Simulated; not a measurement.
# 3-layer 1T-PbCl2 (AA) in a perpendicular field, part 3 of 3

Aim: how the 3-layer 1T-PbCl2 (AA) screens a field along its normal, and what the field does to its bands. A positive field points along +c.

Plane-wave DFT, PBE-D3(BJ), built-in PAW.

So far, gap on the k-mesh (eV): step 2 (relaxing the slab) 2.85; step 5 (atoms held, field -0.1 V/Å) 2.66; step 6 (single point, field 0.2 V/Å) 2.34; step 7 (single point, field -0.2 V/Å) 2.34; step 8 (atoms held, field 0.35 V/Å) 1.82.

## Step 9: Response, atoms held

This step: plane-wave DFT, PBE-D3(BJ), built-in PAW; response to a field along the normal, atoms held.

The dipoles give the slope, and the difference of two potentials shows where the field is screened.

This step gave:

```yaml
equivalent_conductor_thickness_p_eps_0ae: 11.82 Å
distance_between_the_outer_atoms: 14.43 Å
```

Dipole of the cell against applied field:

```csv
applied field (V/Å),dipole of the cell (e·Å)
-0.200,-0.214
-0.100,-0.107
0.000,-9.9e-7
0.100,0.107
0.200,0.214
0.350,0.374
```

Local field over the applied field, running mean. From the potentials at -0.1 and 0.1 V/Å; running mean over 2.5 Å. Table of local field over applied field by z:

z (Å), local field over applied field and a bar from the least value:
```
        5      0.999 ##############################
        6      0.986 ##############################
        7      0.891 ##########################
        8      0.628 #################
        9      0.328 ######
       10      0.174 #
       11      0.177 #
       12      0.315 ######
       13      0.478 ###########
       14      0.449 ##########
       15      0.263 ####
       16      0.162 
       17      0.202 ##
       18      0.373 ########
       19      0.491 ############
       20      0.401 #########
       21      0.220 ##
       22      0.158 
       23      0.238 ###
       24      0.491 ############
       25      0.792 #######################
       26      0.964 #############################
       27      0.996 ##############################
       28      1.000 ##############################
```

The induced electron density oscillates, so the rows of the table below give means over windows of 1 Å about each position, cut where the curve ends. Its maxima inside the range that stand out by 2 % of the span (Å: e/Å³ per V/Å): 8.2: 0.00305, 10.8: 2.8e-4, 14.0: 0.00235, 16.6: 2.9e-4, 19.7: 0.00234, 22.3: 3.3e-4. Its minima: 10.1: -3.3e-4, 12.7: -0.00234, 15.9: -2.9e-4, 18.5: -0.00235, 21.6: -2.8e-4, 24.2: -0.00305.

Electrons, planar mean, per unit field. Table of induced electron density by z; means over each step:

| z (Å) | induced electron density (e/Å³ per V/Å) |
| --- | --- |
| 5 | 5.5e-6 |
| 6 | 7.0e-5 |
| 7 | 6.6e-4 |
| 8 | 0.00253 |
| 9 | 0.00137 |
| 10 | -2.4e-5 |
| 11 | -2.1e-5 |
| 12 | -0.00131 |
| 13 | -0.00136 |
| 14 | 0.00187 |
| 15 | 9.3e-4 |
| 16 | -5.8e-5 |
| 17 | -3.2e-4 |
| 18 | -0.00171 |
| 19 | -3.1e-4 |
| 20 | 0.00187 |
| 21 | 4.9e-4 |
| 22 | 5.1e-5 |
| 23 | -6.8e-4 |
| 24 | -0.00241 |
| 25 | -0.00145 |
| 26 | -2.0e-4 |
| 27 | -1.7e-5 |
| 28 | -1.5e-6 |

The smaller of the gaps on the path and on the k-mesh, counted as 0 under 0.03 eV. Table of gap by applied field:

```csv
applied field (V/Å),gap (eV)
-0.200,2.34
-0.100,2.66
0.000,2.85
0.100,2.66
0.200,2.34
0.350,1.82
```

By hand: between -0.1 and 0.1 V/Å the dipole changes by 0.2138 e·Å, a slope of 1.069 e·Å²/V. A perfect conductor of thickness t has p = ε₀AEt, so t = 180.95 × 1.069 / 16.361 = 11.82 Å (e/ε₀ = 180.95 V·Å, A in Å²).

The induced dipole is that of a conductor 11.82 Å thick.

## Step 10: Varying the input

This step: plane-wave DFT, PBE-D3(BJ), built-in PAW.

An input spoilt on purpose, to show how the run answers: it repeats the earlier run at 0.1 V/Å with efield.amplitude from 0.1 to 0 and efield.dipole_correction from true to false, and scf.max_iter set to 100.

Contents of input.yaml:

```yaml
crystal:
  lattice:
    - [4.3464674657, 0.0, 0.0]
    - [-2.1732337329, 3.7641512421, 0.0]
    - [0.0, 0.0, 32.434182078]
  atoms:
    - { symbol: Cl, position: [0.6666666667, 0.3333333333, 0.2774850304] }
    - { symbol: Pb, position: [0.0, 0.0, 0.3238936712] }
    - { symbol: Cl, position: [0.3333333333, 0.6666666667, 0.3699860984] }
    - { symbol: Cl, position: [0.6666666667, 0.3333333333, 0.4539576582] }
    - { symbol: Pb, position: [0.0, 0.0, 0.5] }
    - { symbol: Cl, position: [0.3333333333, 0.6666666667, 0.5460423418] }
    - { symbol: Cl, position: [0.6666666667, 0.3333333333, 0.6300139016] }
    - { symbol: Pb, position: [0.0, 0.0, 0.6761063288] }
    - { symbol: Cl, position: [0.3333333333, 0.6666666667, 0.7225149696] }
kpoints:
  mp_grid: { grid: [18, 18, 1] }
  band_path:
    path: [[0, 0, 0], [0.5, 0, 0], [0.33333333, 0.33333333, 0], [0, 0, 0]]
    npoints: 16
hamiltonian:
  xc: pbe
  dispersion: d3bj
scf:
  occupations: { method: fermi_dirac, width: 0.02585 }
  convergence: { dr2_threshold: 1.0e-10 }
  max_iter: 100
efield:
  axis: 3
  dipole_correction: false
  ramp_position: 0.9605
  ramp_width: 0.0789
  amplitude: 0
output:
  write_potential: true
  write_density: true
  volumetric_format: npy
```

Run with:

```bash
> dft run input.yaml --threads 4 --pin off --max-ram 6144MiB --backend cpu --events-out ev --progress --plain --runs-dir out
```

Output:

```text
Error: invalid value for `efield.amplitude`: is zero with dipole_correction: false — the section would apply nothing; set a non-zero amplitude, enable dipole_correction, or remove the block
```

The job ended after 0.02 s (4 threads of Intel Xeon Platinum 8488C (Sapphire Rapids), shared host; peak memory 0.043 GiB).

The input was rejected at the start.

The program's message: “Error: invalid value for `efield.amplitude`: is zero with dipole_correction: false — the section would apply nothing; set a non-zero amplitude, enable dipole_correction, or remove the block”

The fault put into the input: a field block that applies nothing.

## Step 11: Varying the input

An input spoilt on purpose, to show how the run answers: it repeats the earlier run at 0.1 V/Å with basis.ecutwfc to 30 meV, and scf.max_iter set to 100.

Edit input.yaml of step 10 so:

```diff
@@ -29,6 +29,6 @@
   axis: 3
-  dipole_correction: false
+  dipole_correction: true
   ramp_position: 0.9605
   ramp_width: 0.0789
-  amplitude: 0
+  amplitude: 0.1
 output:
@@ -37 +37,3 @@
   volumetric_format: npy
+basis:
+  ecutwfc: "30 meV"
```

Output:

```text
Error: inconsistent input (basis.ecutwfc, kpoints): the smallest per-k basis holds n_pw = 0 plane waves (k-point 1, counted from 0 among those solved) but the deck needs at least 43 band(s) per channel, and no run solves more bands than the smallest per-k basis has plane waves; raise basis.ecutwfc until the smallest per-k basis, which caps the automatic band count, holds at least 43 plane waves
```

It took 0.05 s on 4 threads; peak memory 0.099 GiB.

The input was rejected at the start.

The program's message: “Error: inconsistent input (basis.ecutwfc, kpoints): the smallest per-k basis holds n_pw = 0 plane waves (k-point 1, counted from 0 among those solved) but the deck needs at least 43 band(s) per channe …”

The fault put into the input: a cutoff in the wrong unit.

## Step 12: Results

| Quantity | Value |
| --- | --- |
| gap without field | 2.85 eV |
| ionisation energy, upper face | 7.19 eV |
| electron affinity, upper face | 4.34 eV |
| equivalent conductor thickness, atoms held | 11.8 Å |

In words: The induced dipole equals that of a perfect conductor 11.82 Å thick, while the outer atoms lie 14.43 Å apart; an out-of-plane ε follows only once a thickness t is chosen, by 1 − 1/ε = 11.82 Å / t. The gap goes from 2.85 eV to 1.82 eV at 0.35 V/Å. In a field the lowest empty level of a wide-gap layer can be a state in the vacuum, whose place depends on the cell. With the field reversed the gap is 2.34 eV at -0.2 V/Å. Semilocal functionals give gaps that are too small, and excitons are not included. Spin-orbit coupling is left out, which matters for the bands of elements this heavy.

[Logs are printed without paths, hosts, clocks, repeated set-up lines and the standing remarks that a program may print on its own settings, such as how far it seeks lower states.]

[Hosts, paths, dates, database ids (printed as entryN), source tags and the programs' standing remarks are cut or masked in the printed files.]

[Maps of the electrostatic potential energy from the program leave out the sawtooth potential of an applied field or a dipole correction, so their vacuum need not be flat; planar profiles and work functions include it.]
